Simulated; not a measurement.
# Al(111) with 4 layers of random Al-Os, 2x2: scattering by chemical disorder

Wanted: resistance against the alloy's length, first Al(111) with 4 layers of random Al-Os, 2x2.

Method: plane-wave DFT, PBE, PAW files; ballistic transport by layer matching (Landauer), zero bias; PAW set soft_1.

## Step 1: Set-up

The cell holds 40 atoms: 36 Al and 4 Os. Cell: a = 5.725 Å, b = 5.725 Å, c = 23.429 Å, α = 93.5°, β = 86.5°, γ = 120.0°. It derives from Al. Regions: lead, 24 atoms (24 Al); scattering region, 16 atoms (4 Os and 12 Al). The structure is stacked along c, and the current runs across the ab planes.

## Step 2: With 4 alloy layers

In 4 layers a share of 0.25 of the sites is given to Os at random. The layers about the cell's end stay perfect and serve as the lead. Disorder leaves little or no symmetry, which makes such runs dear. Energies from -0.05 to 0.05 eV in steps of 0.05 eV are too few for the program's thermal sum, so it prints no conductance; for a metal the transmission near the Fermi level serves, at a fraction of the cost.

input.yaml reads:

```yaml
crystal:
  lattice:
    - [5.7246940741, 0.0, 0.0]
    - [-2.862347037, 4.957730497, 0.0]
    - [1.4311735185, -0.8262884162, 23.3709656917]
  atoms:
    - { symbol: Al, position: [0.9916666667, 0.0083333333, 0.05] }
    - { symbol: Al, position: [0.9916666667, 0.5083333333, 0.05] }
    - { symbol: Al, position: [0.4916666667, 0.0083333333, 0.05] }
    - { symbol: Al, position: [0.4916666667, 0.5083333333, 0.05] }
    - { symbol: Al, position: [0.1416666667, 0.3583333333, 0.15] }
    - { symbol: Al, position: [0.1416666667, 0.8583333333, 0.15] }
    - { symbol: Al, position: [0.6416666667, 0.3583333333, 0.15] }
    - { symbol: Al, position: [0.6416666667, 0.8583333333, 0.15] }
    - { symbol: Al, position: [0.2916666667, 0.2083333333, 0.25] }
    - { symbol: Al, position: [0.2916666667, 0.7083333333, 0.25] }
    - { symbol: Al, position: [0.7916666667, 0.2083333333, 0.25] }
    - { symbol: Al, position: [0.7916666667, 0.7083333333, 0.25] }
    - { symbol: Os, position: [0.9416666667, 0.0583333333, 0.35] }
    - { symbol: Al, position: [0.9416666667, 0.5583333333, 0.35] }
    - { symbol: Al, position: [0.4416666667, 0.0583333333, 0.35] }
    - { symbol: Al, position: [0.4416666667, 0.5583333333, 0.35] }
    - { symbol: Al, position: [0.0916666667, 0.4083333333, 0.45] }
    - { symbol: Al, position: [0.0916666667, 0.9083333333, 0.45] }
    - { symbol: Os, position: [0.5916666667, 0.4083333333, 0.45] }
    - { symbol: Al, position: [0.5916666667, 0.9083333333, 0.45] }
    - { symbol: Al, position: [0.2416666667, 0.2583333333, 0.55] }
    - { symbol: Al, position: [0.2416666667, 0.7583333333, 0.55] }
    - { symbol: Al, position: [0.7416666667, 0.2583333333, 0.55] }
    - { symbol: Al, position: [0.7416666667, 0.7583333333, 0.55] }
    - { symbol: Os, position: [0.8916666667, 0.1083333333, 0.65] }
    - { symbol: Al, position: [0.8916666667, 0.6083333333, 0.65] }
    - { symbol: Al, position: [0.3916666667, 0.1083333333, 0.65] }
    - { symbol: Os, position: [0.3916666667, 0.6083333333, 0.65] }
    - { symbol: Al, position: [0.0416666667, 0.4583333333, 0.75] }
    - { symbol: Al, position: [0.0416666667, 0.9583333333, 0.75] }
    - { symbol: Al, position: [0.5416666667, 0.4583333333, 0.75] }
    - { symbol: Al, position: [0.5416666667, 0.9583333333, 0.75] }
    - { symbol: Al, position: [0.1916666667, 0.3083333333, 0.85] }
    - { symbol: Al, position: [0.1916666667, 0.8083333333, 0.85] }
    - { symbol: Al, position: [0.6916666667, 0.3083333333, 0.85] }
    - { symbol: Al, position: [0.6916666667, 0.8083333333, 0.85] }
    - { symbol: Al, position: [0.8416666667, 0.1583333333, 0.95] }
    - { symbol: Al, position: [0.8416666667, 0.6583333333, 0.95] }
    - { symbol: Al, position: [0.3416666667, 0.1583333333, 0.95] }
    - { symbol: Al, position: [0.3416666667, 0.6583333333, 0.95] }
kpoints:
  mp_grid: { grid: [5, 5, 1] }
hamiltonian:
  xc: pbe
  pseudopotentials: { kind: paw, paw: { folder: soft_1 } }
scf:
  occupations: { method: fermi_dirac, width: 0.1 }
output:
  transmission:
    leads: [[0, 4]]
    kmesh: [10, 10]
    e_range: [-0.05, 0.05]
    de: 0.05
  write_potential: true
  write_density: true
  volumetric_format: npy
```

Run with:

```bash
$ dft run input.yaml --threads 4 --pin off --max-ram 15360MiB --backend cpu --events-out ev --progress --plain --runs-dir out
```

Numbers of over 12 decimals in the logs are rounded to 6 here.

What it wrote:

```text
Engine: dft, aarch64-unknown-linux-gnu
Pseudopotentials: kind: paw
Pseudopotential: Al, paw, valence charge 3, recommended cutoff 420 eV (normal), soft_1/Al.paw
Pseudopotential: Os, paw, valence charge 16, recommended cutoff 420 eV (normal), soft_1/Os.paw
Functional definition: PBE
  parameter kappa = 0.804
  parameter beta = 0.066725
  exchange = pbe_x(kappa = kappa, mu = beta*pi^2/3)
  correlation = pbe_c(beta = beta)
Crystal: 40 atoms, lattice volume = 663.303 Å³
Basis set: ecut = 420 eV, 13043 PW (Γ)
Bands: 126, of which v1, the nominal top of the filled ones, is band 86 counted from 1 (85 counted from 0)
Symmetry: 2 space group operations
Space group: Cm (ITA 8), of the structure as read, at distance tolerance 8.7e-5 Å
k-points: 9 of 25 (time reversal used)
Non-local potential: Al, projectors of the file, l = 0: 2, l = 1: 2, l = 2: 1
Non-local potential: Os, projectors of the file, l = 0: 3, l = 1: 2, l = 2: 2, l = 3: 1
PAW form: soft (Blöchl's): semilocal exchange-correlation on the pseudo side does not see the compensation charge
PAW one-centre angular grid: Al, 110 points (default); XC on 64 Gauss nodes
PAW one-centre angular grid: Os, 590 points (default); XC on 64 Gauss nodes
Initial density: superposition of atomic densities (chi_scale 0.1, normalization cell, long waves of neutral atoms (reshape's long-wave potential 4.90 eV rms, cloud 2.65 Å wide))
Initial wavefunctions: pseudopotential atomic-orbital guess
Functional: x = pbe(κ = 0.804, μ = 0.219515), c = pbe(β = 0.066725)
SCF iter   1: F=—  HF=-64902.418244 eV  |F-HF|=—  |Δ(HF+E_count)|=         —  Δρ=6.28e-2  dr2=1.26e2  ethr=3.10e-3  ⟨swp⟩=6.3  Hψ=4934  notcnv=0  defer=9
preconditioner: auto → Kerker (q_TF=auto, 2.179 Å⁻¹)  [metal: Δε(μ)=0.010 eV  Ē_g=6.256 eV  σ=0.100 eV  W_gap=0.02  n_scr=94 (ndim 8)  ℏωp=17.1 eV  f_vac=0.000  D(μ)=20.11/eV (n_scr^D=142)]
SCF iter   2: F=—  HF=-64897.131266 eV  |F-HF|=—  |Δ(HF+E_count)|=    5.29e0  Δρ=3.10e-2  dr2=2.74e1  ethr=3.10e-3  ⟨swp⟩=2.6  Hψ=2001  notcnv=0  defer=57
SCF iter   3: F=—  HF=-64895.557760 eV  |F-HF|=—  |Δ(HF+E_count)|=    1.57e0  Δρ=1.34e-2  dr2=6.30e0  ethr=3.10e-3  ⟨swp⟩=2.7  Hψ=1837  notcnv=0  defer=57
SCF iter   4: F=—  HF=-64895.386138 eV  |F-HF|=—  |Δ(HF+E_count)|=   1.72e-1  Δρ=3.01e-3  dr2=7.48e-2  ethr=3.10e-3  ⟨swp⟩=1.0  Hψ=1278  notcnv=0  defer=57
SCF iter   5: F=—  HF=-64895.370869 eV  |F-HF|=—  |Δ(HF+E_count)|=   1.53e-2  Δρ=1.60e-3  dr2=6.67e-2  ethr=4.35e-5  ⟨swp⟩=1.1  Hψ=1092  notcnv=0  defer=60
SCF iter   6: F=—  HF=-64895.367912 eV  |F-HF|=—  |Δ(HF+E_count)|=   2.96e-3  Δρ=4.31e-4  dr2=4.84e-3  ethr=3.88e-5  ⟨swp⟩=1.0  Hψ=1064  notcnv=0  defer=60
SCF iter   7: F=—  HF=-64895.367736 eV  |F-HF|=—  |Δ(HF+E_count)|=   1.76e-4  Δρ=3.32e-5  dr2=2.57e-5  ethr=2.82e-6  ⟨swp⟩=1.0  Hψ=1064  notcnv=0  defer=60
SCF iter   8: F=—  HF=-64895.367839 eV  |F-HF|=—  |Δ(HF+E_count)|=   1.03e-4  Δρ=3.55e-5  dr2=4.02e-5  ethr=1.50e-8  ⟨swp⟩=2.0  Hψ=1325  notcnv=0  defer=60
SCF iter   9: F=—  HF=-64895.367838 eV  |F-HF|=—  |Δ(HF+E_count)|=   1.04e-6  Δρ=5.56e-6  dr2=1.47e-6  ethr=1.50e-8  ⟨swp⟩=1.0  Hψ=1064  notcnv=0  defer=60
SCF iter  10: F=-64895.367838 eV  HF=-64895.367838 eV  |F-HF|=2.71e-8  |Δ(HF+E_count)|=   1.89e-8  Δρ=1.05e-6  dr2=2.86e-8  ethr=5.81e-11  ⟨swp⟩=11.3  Hψ=3853  notcnv=0
SCF 1 converged in 10 iterations: F = -64895.367838 eV  dr2 = 2.86e-8
  greatest PAW one-centre occupation: 1.000 electrons in one spin orbital (limit 2), on the Os atom at site 18 (counted from 0), in its partial waves of l = 0
transmission: 104 of 1023 steps passed
transmission: 208 of 1023 steps passed
[...]
transmission: 1023 of 1023 steps passed
SCF converged after 10 iterations
Free energy (F): -64895.367838 eV
Harris-Foulkes:  -64895.367838 eV  (|F-HF|=2.71e-8)
Internal energy: -64894.719912 eV  (E = F + TS)
E sigma→0 (E₀):  -64895.043875 eV
Entropy (-TS):   -0.647926 eV (-16.198 meV/atom)
Fermi energy:    9.172247 eV
--- Per-component energies (eV) ---
  E_band       = -752.708320
  E_kinetic    = 2758.435628
  E_local      = -18583.966269  (includes V_loc(G=0)·N_el)
  E_nonlocal   = 1144.276585
  E_hartree    = 8537.001828
  E_xc         = -2280.639858
  E_vxc        = -2019.945462  (∫ρ·V_xc dr)
  E_paw        = -53086.831760  (= ΣΔE_a)
  E_vpaw       = -1125.533968  (= ΣTr[D̂ρ^β])
  E_aug_tail   = 0.001871  (compensation charges beyond the density's cutoff)
  E_ewald      = -3382.997937
  E_smearing   = -0.647926  (= −TS)
  E_closure    = 0.000000  (closes the sum)
  Σ components = -64895.367838   (vs F -64895.367838, Δ=0.00e0)
--- Band table (eV; the first three rows and the last of 9) ---
  k-point 0: bands = [... 82 lower, 8.2783, 8.3795, 8.4751, 8.5406, 8.5919, 8.8289, 8.9042, 9.0710, ... 36 higher]
  k-point 1: bands = [... 82 lower, 8.4779, 8.5410, 8.6543, 8.8202, 8.9233, 8.9479, 9.0237, 9.1343, ... 36 higher]
  k-point 2: bands = [... 82 lower, 9.0278, 9.1267, 9.2010, 9.2968, 9.3491, 9.3608, 9.5052, 9.5853, ... 36 higher]
  k-point 8: bands = [... 82 lower, 9.1660, 9.2800, 9.2914, 9.3293, 9.4068, 9.4402, 9.5122, 9.5952, ... 36 higher]
--- Transmission ---
  basis      : 253 plane waves across, 33 finite elements along
  points     : 31, standing for a mesh of 10 x 10
  energies   : 3 from -0.050000 to 0.050000 eV about the Fermi level, 0.050000 eV apart; the leads are filled to 0.000000 eV, and channels, transmission and decay are at 0.000000 eV
  crystal 0  : Al4, at the sites [0, 4], period 2.3371 Å, over 14.02 Å; its Hamiltonian steps by up to 21.9 meV
    offset         : up to 0.0000 Å between an atom of the period and one for which it stands
    channels       : 5.590000e0 a spin
    conductance    : none, the energies end too early or step too widely for 300 K: set another output.transmission.e_range or a lower de, or, where they end at an eighth of basis.ecutwfc, a higher one
  junction   : crystal 0 to crystal 0, 0.70 to 21.73 Å
    transmission   : 2.063303e0 a spin
    conductance    : none, the energies end too early or step too widely for 300 K: set another output.transmission.e_range or a lower de, or, where they end at an eighth of basis.ecutwfc, a higher one
```

The job ended after 3.6 min (4 threads of Arm Neoverse V1, shared host; peak memory 1.9 GiB; 14 min of CPU time).

Reading the cycles: dr2 is the Hartree energy of the density residual (eV), the measure of convergence; HF is the Harris–Foulkes estimate of the energy, which meets the free energy F at convergence.

This step gave:

| Quantity | Value |
| --- | --- |
| free energy | -64895.3678 eV |
| energy at zero smearing | -64895.0439 eV |
| Fermi energy | 9.172 eV |
| cell area | 28.38 Å² |
| transmission per spin nearest the Fermi level | 2.063 |
| open channels per spin nearest the Fermi level | 5.59 |
| step of the lead's potential | 21.9 meV |

Per spin. The transmission, zone mean by energy, zero at the Fermi level:

```
energy (eV)  transmission, zone mean
    -0.0500                     2.01
     0.0000                     2.06
     0.0500                     2.11
```

Per spin. Table of open channels, zone mean, lead by energy, zero at the Fermi level:

```
energy (eV)  open channels, zone mean, lead
    -0.0500                            5.29
     0.0000                            5.59
     0.0500                            5.53
```

Transmission over k1 and k2. At 0.0000 eV from the Fermi level.

Values, 10 rows by 10 columns:
```
1.77 2.53 1.91 2.35 2.21 2.43 2.24 1.72 1.87 1.55
2.23 1.91 2.49 2.20 2.34 2.34 2.20 1.89 1.57 1.87
2.21 2.35 2.20 2.15 1.54 2.06 2.20 2.12 1.89 1.72
2.21 2.21 2.34 1.54 1.57 1.88 1.89 2.20 2.20 2.24
2.07 2.43 2.34 2.06 1.88 1.32 1.88 2.06 2.34 2.43
2.21 2.24 2.20 2.20 1.89 1.88 1.57 1.54 2.34 2.21
2.21 1.72 1.89 2.12 2.20 2.06 1.54 2.15 2.20 2.35
2.23 1.87 1.57 1.89 2.20 2.34 2.34 2.20 2.49 1.91
1.77 1.55 1.87 1.72 2.24 2.43 2.21 2.35 1.91 2.53
1.87 1.77 2.23 2.21 2.21 2.07 2.21 2.21 2.23 1.77
```
Columns: k1 (b1) from -0.5 to 0.4; rows upwards: k2 (b2) from -0.5 to 0.4.

Open channels over k1 and k2. At 0.0000 eV from the Fermi level.

Values, 10 rows by 10 columns:
```
5.00 6.00 6.00 8.00 6.00 6.00 5.00 3.00 4.00 3.00
4.00 6.00 5.00 7.00 7.00 5.00 6.00 4.00 4.00 4.00
4.00 8.00 7.00 7.00 7.00 7.00 7.00 8.00 4.00 3.00
5.00 6.00 7.00 7.00 6.00 6.00 7.00 7.00 6.00 5.00
4.00 6.00 5.00 7.00 6.00 7.00 6.00 7.00 5.00 6.00
5.00 5.00 6.00 7.00 7.00 6.00 6.00 7.00 7.00 6.00
4.00 3.00 4.00 8.00 7.00 7.00 7.00 7.00 7.00 8.00
4.00 4.00 4.00 4.00 6.00 5.00 7.00 7.00 5.00 6.00
5.00 3.00 4.00 3.00 5.00 6.00 6.00 8.00 6.00 6.00
4.00 5.00 4.00 4.00 5.00 4.00 5.00 4.00 4.00 5.00
```
Columns: k1 (b1) from -0.5 to 0.4; rows upwards: k2 (b2) from -0.5 to 0.4.

Over the solved energies the transmission per spin lies between 2.01 and 2.11, out of 5.47 channels of the lead on average (up to 5.59).

## Step 3: With 8 alloy layers

In 8 layers a share of 0.25 of the sites is given to Os at random. A fresh draw is used; the growth of the resistance with length is what counts.

System of this step: Al(111) with 8 layers of random Al-Os, 2x2. The cell holds 56 atoms: 48 Al and 8 Os. Its edges and angles: a = 5.725 Å, b = 5.725 Å, c = 32.761 Å, α = 87.5°, β = 92.5°, γ = 120.0°. It derives from Al. Regions: lead, 24 atoms (24 Al); scattering region, 32 atoms (24 Al and 8 Os). The structure is stacked along c, and the current runs across the ab planes.

input.yaml reads:

```yaml
crystal:
  lattice:
    - [5.7246940741, 0.0, 0.0]
    - [-2.862347037, 4.957730497, 0.0]
    - [-1.4311735185, 0.8262884162, 32.7193519684]
  atoms:
    - { symbol: Al, position: [0.005952381, 0.994047619, 0.0357142857] }
    - { symbol: Al, position: [0.005952381, 0.494047619, 0.0357142857] }
    - { symbol: Al, position: [0.505952381, 0.994047619, 0.0357142857] }
    - { symbol: Al, position: [0.505952381, 0.494047619, 0.0357142857] }
    - { symbol: Al, position: [0.1845238095, 0.3154761905, 0.1071428571] }
    - { symbol: Al, position: [0.1845238095, 0.8154761905, 0.1071428571] }
    - { symbol: Al, position: [0.6845238095, 0.3154761905, 0.1071428571] }
    - { symbol: Al, position: [0.6845238095, 0.8154761905, 0.1071428571] }
    - { symbol: Al, position: [0.3630952381, 0.1369047619, 0.1785714286] }
    - { symbol: Al, position: [0.3630952381, 0.6369047619, 0.1785714286] }
    - { symbol: Al, position: [0.8630952381, 0.1369047619, 0.1785714286] }
    - { symbol: Al, position: [0.8630952381, 0.6369047619, 0.1785714286] }
    - { symbol: Al, position: [0.0416666667, 0.9583333333, 0.25] }
    - { symbol: Al, position: [0.0416666667, 0.4583333333, 0.25] }
    - { symbol: Al, position: [0.5416666667, 0.9583333333, 0.25] }
    - { symbol: Al, position: [0.5416666667, 0.4583333333, 0.25] }
    - { symbol: Al, position: [0.2202380952, 0.2797619048, 0.3214285714] }
    - { symbol: Al, position: [0.2202380952, 0.7797619048, 0.3214285714] }
    - { symbol: Al, position: [0.7202380952, 0.2797619048, 0.3214285714] }
    - { symbol: Al, position: [0.7202380952, 0.7797619048, 0.3214285714] }
    - { symbol: Al, position: [0.3988095238, 0.1011904762, 0.3928571429] }
    - { symbol: Os, position: [0.3988095238, 0.6011904762, 0.3928571429] }
    - { symbol: Al, position: [0.8988095238, 0.1011904762, 0.3928571429] }
    - { symbol: Al, position: [0.8988095238, 0.6011904762, 0.3928571429] }
    - { symbol: Os, position: [0.0773809524, 0.9226190476, 0.4642857143] }
    - { symbol: Al, position: [0.0773809524, 0.4226190476, 0.4642857143] }
    - { symbol: Al, position: [0.5773809524, 0.9226190476, 0.4642857143] }
    - { symbol: Os, position: [0.5773809524, 0.4226190476, 0.4642857143] }
    - { symbol: Os, position: [0.255952381, 0.244047619, 0.5357142857] }
    - { symbol: Al, position: [0.255952381, 0.744047619, 0.5357142857] }
    - { symbol: Al, position: [0.755952381, 0.244047619, 0.5357142857] }
    - { symbol: Al, position: [0.755952381, 0.744047619, 0.5357142857] }
    - { symbol: Al, position: [0.4345238095, 0.0654761905, 0.6071428571] }
    - { symbol: Al, position: [0.4345238095, 0.5654761905, 0.6071428571] }
    - { symbol: Al, position: [0.9345238095, 0.0654761905, 0.6071428571] }
    - { symbol: Al, position: [0.9345238095, 0.5654761905, 0.6071428571] }
    - { symbol: Al, position: [0.1130952381, 0.8869047619, 0.6785714286] }
    - { symbol: Os, position: [0.1130952381, 0.3869047619, 0.6785714286] }
    - { symbol: Al, position: [0.6130952381, 0.8869047619, 0.6785714286] }
    - { symbol: Al, position: [0.6130952381, 0.3869047619, 0.6785714286] }
    - { symbol: Os, position: [0.2916666667, 0.2083333333, 0.75] }
    - { symbol: Al, position: [0.2916666667, 0.7083333333, 0.75] }
    - { symbol: Os, position: [0.7916666667, 0.2083333333, 0.75] }
    - { symbol: Os, position: [0.7916666667, 0.7083333333, 0.75] }
    - { symbol: Al, position: [0.4702380952, 0.0297619048, 0.8214285714] }
    - { symbol: Al, position: [0.4702380952, 0.5297619048, 0.8214285714] }
    - { symbol: Al, position: [0.9702380952, 0.0297619048, 0.8214285714] }
    - { symbol: Al, position: [0.9702380952, 0.5297619048, 0.8214285714] }
    - { symbol: Al, position: [0.1488095238, 0.8511904762, 0.8928571429] }
    - { symbol: Al, position: [0.1488095238, 0.3511904762, 0.8928571429] }
    - { symbol: Al, position: [0.6488095238, 0.8511904762, 0.8928571429] }
    - { symbol: Al, position: [0.6488095238, 0.3511904762, 0.8928571429] }
    - { symbol: Al, position: [0.3273809524, 0.1726190476, 0.9642857143] }
    - { symbol: Al, position: [0.3273809524, 0.6726190476, 0.9642857143] }
    - { symbol: Al, position: [0.8273809524, 0.1726190476, 0.9642857143] }
    - { symbol: Al, position: [0.8273809524, 0.6726190476, 0.9642857143] }
kpoints:
  mp_grid: { grid: [5, 5, 1] }
hamiltonian:
  xc: pbe
  pseudopotentials: { kind: paw, paw: { folder: soft_1 } }
scf:
  occupations: { method: fermi_dirac, width: 0.1 }
output:
  transmission:
    leads: [[0, 4]]
    kmesh: [10, 10]
    e_range: [-0.05, 0.05]
    de: 0.05
  write_potential: true
  write_density: true
  volumetric_format: npy
```

What it wrote:

```text
[...]
Crystal: 56 atoms, lattice volume = 928.624 Å³
Basis set: ecut = 420 eV, 18271 PW (Γ)
Bands: 192, of which v1, the nominal top of the filled ones, is band 136 counted from 1 (135 counted from 0)
Symmetry: 1 space group operations
[...]
k-points: 13 of 25 (time reversal used)
[...]
SCF iter   1: F=—  HF=-116901.795588 eV  |F-HF|=—  |Δ(HF+E_count)|=         —  Δρ=7.19e-2  dr2=3.99e2  ethr=3.10e-3  ⟨swp⟩=6.8  Hψ=10638  notcnv=0  defer=14
[...]
SCF iter  12: F=-116888.033462 eV  HF=-116888.033462 eV  |F-HF|=2.85e-9  |Δ(HF+E_count)|=   1.85e-9  Δρ=2.45e-7  dr2=2.97e-9  ethr=3.68e-11  ⟨swp⟩=11.6  Hψ=6752  notcnv=0
SCF 1 converged in 12 iterations: F = -116888.033462 eV  dr2 = 2.97e-9
[...]
transmission: 250 of 2496 steps passed
transmission: 502 of 2496 steps passed
[...]
transmission: 2496 of 2496 steps passed
SCF converged after 12 iterations
Free energy (F): -116888.033462 eV
[...]
Internal energy: -116886.909874 eV  (E = F + TS)
E sigma→0 (E₀):  -116887.471668 eV
Entropy (-TS):   -1.123588 eV (-20.064 meV/atom)
Fermi energy:    9.693054 eV
[...]
--- Band table (eV; the first three rows and the last of 13) ---
  k-point 0: bands = [... 132 lower, 9.1166, 9.1896, 9.2691, 9.3224, 9.3954, 9.4220, 9.4589, 9.5831, ... 52 higher]
  k-point 1: bands = [... 132 lower, 9.2007, 9.2955, 9.3461, 9.3950, 9.5054, 9.5828, 9.6041, 9.6629, ... 52 higher]
  k-point 2: bands = [... 132 lower, 9.6651, 9.6995, 9.7479, 9.7530, 9.7890, 9.8325, 9.8600, 9.9594, ... 52 higher]
  k-point 12: bands = [... 132 lower, 9.5061, 9.5579, 9.6467, 9.6658, 9.7483, 9.7736, 9.8168, 9.8805, ... 52 higher]
--- Transmission ---
  basis      : 253 plane waves across, 48 finite elements along
  points     : 52, standing for a mesh of 10 x 10
[...]
channels       : 5.590000e0 a spin
[...]
junction   : crystal 0 to crystal 0, 3.04 to 33.42 Å
    transmission   : 1.356247e0 a spin
[...]
```

Run time: 9 min. Hardware: 4 threads; peak memory 4 GiB; 35 min of CPU time.

Numbers from this step:

```yaml
free_energy: -116888.0335 eV
energy_at_zero_smearing: -116887.4717 eV
fermi_energy: 9.693 eV
transmission_per_spin_nearest_the_fermi_level: 1.356
step_of_the_lead_s_potential: 19.1 meV
```

Per spin. The transmission, zone mean by energy, zero at the Fermi level:

```
energy (eV)  transmission, zone mean
    -0.0500                     1.36
     0.0000                     1.36
     0.0500                     1.39
```

Over the solved energies the transmission per spin lies between 1.36 and 1.39, out of 5.49 channels of the lead on average (up to 5.59).

[end of part 1 of 2]

[Logs are printed without paths, hosts, clocks, repeated set-up lines and the standing remarks that a program may print on its own settings, such as how far it seeks lower states.]

[Hosts, paths, dates, database ids (printed as entryN), source tags and the programs' standing remarks are cut or masked in the printed files.]
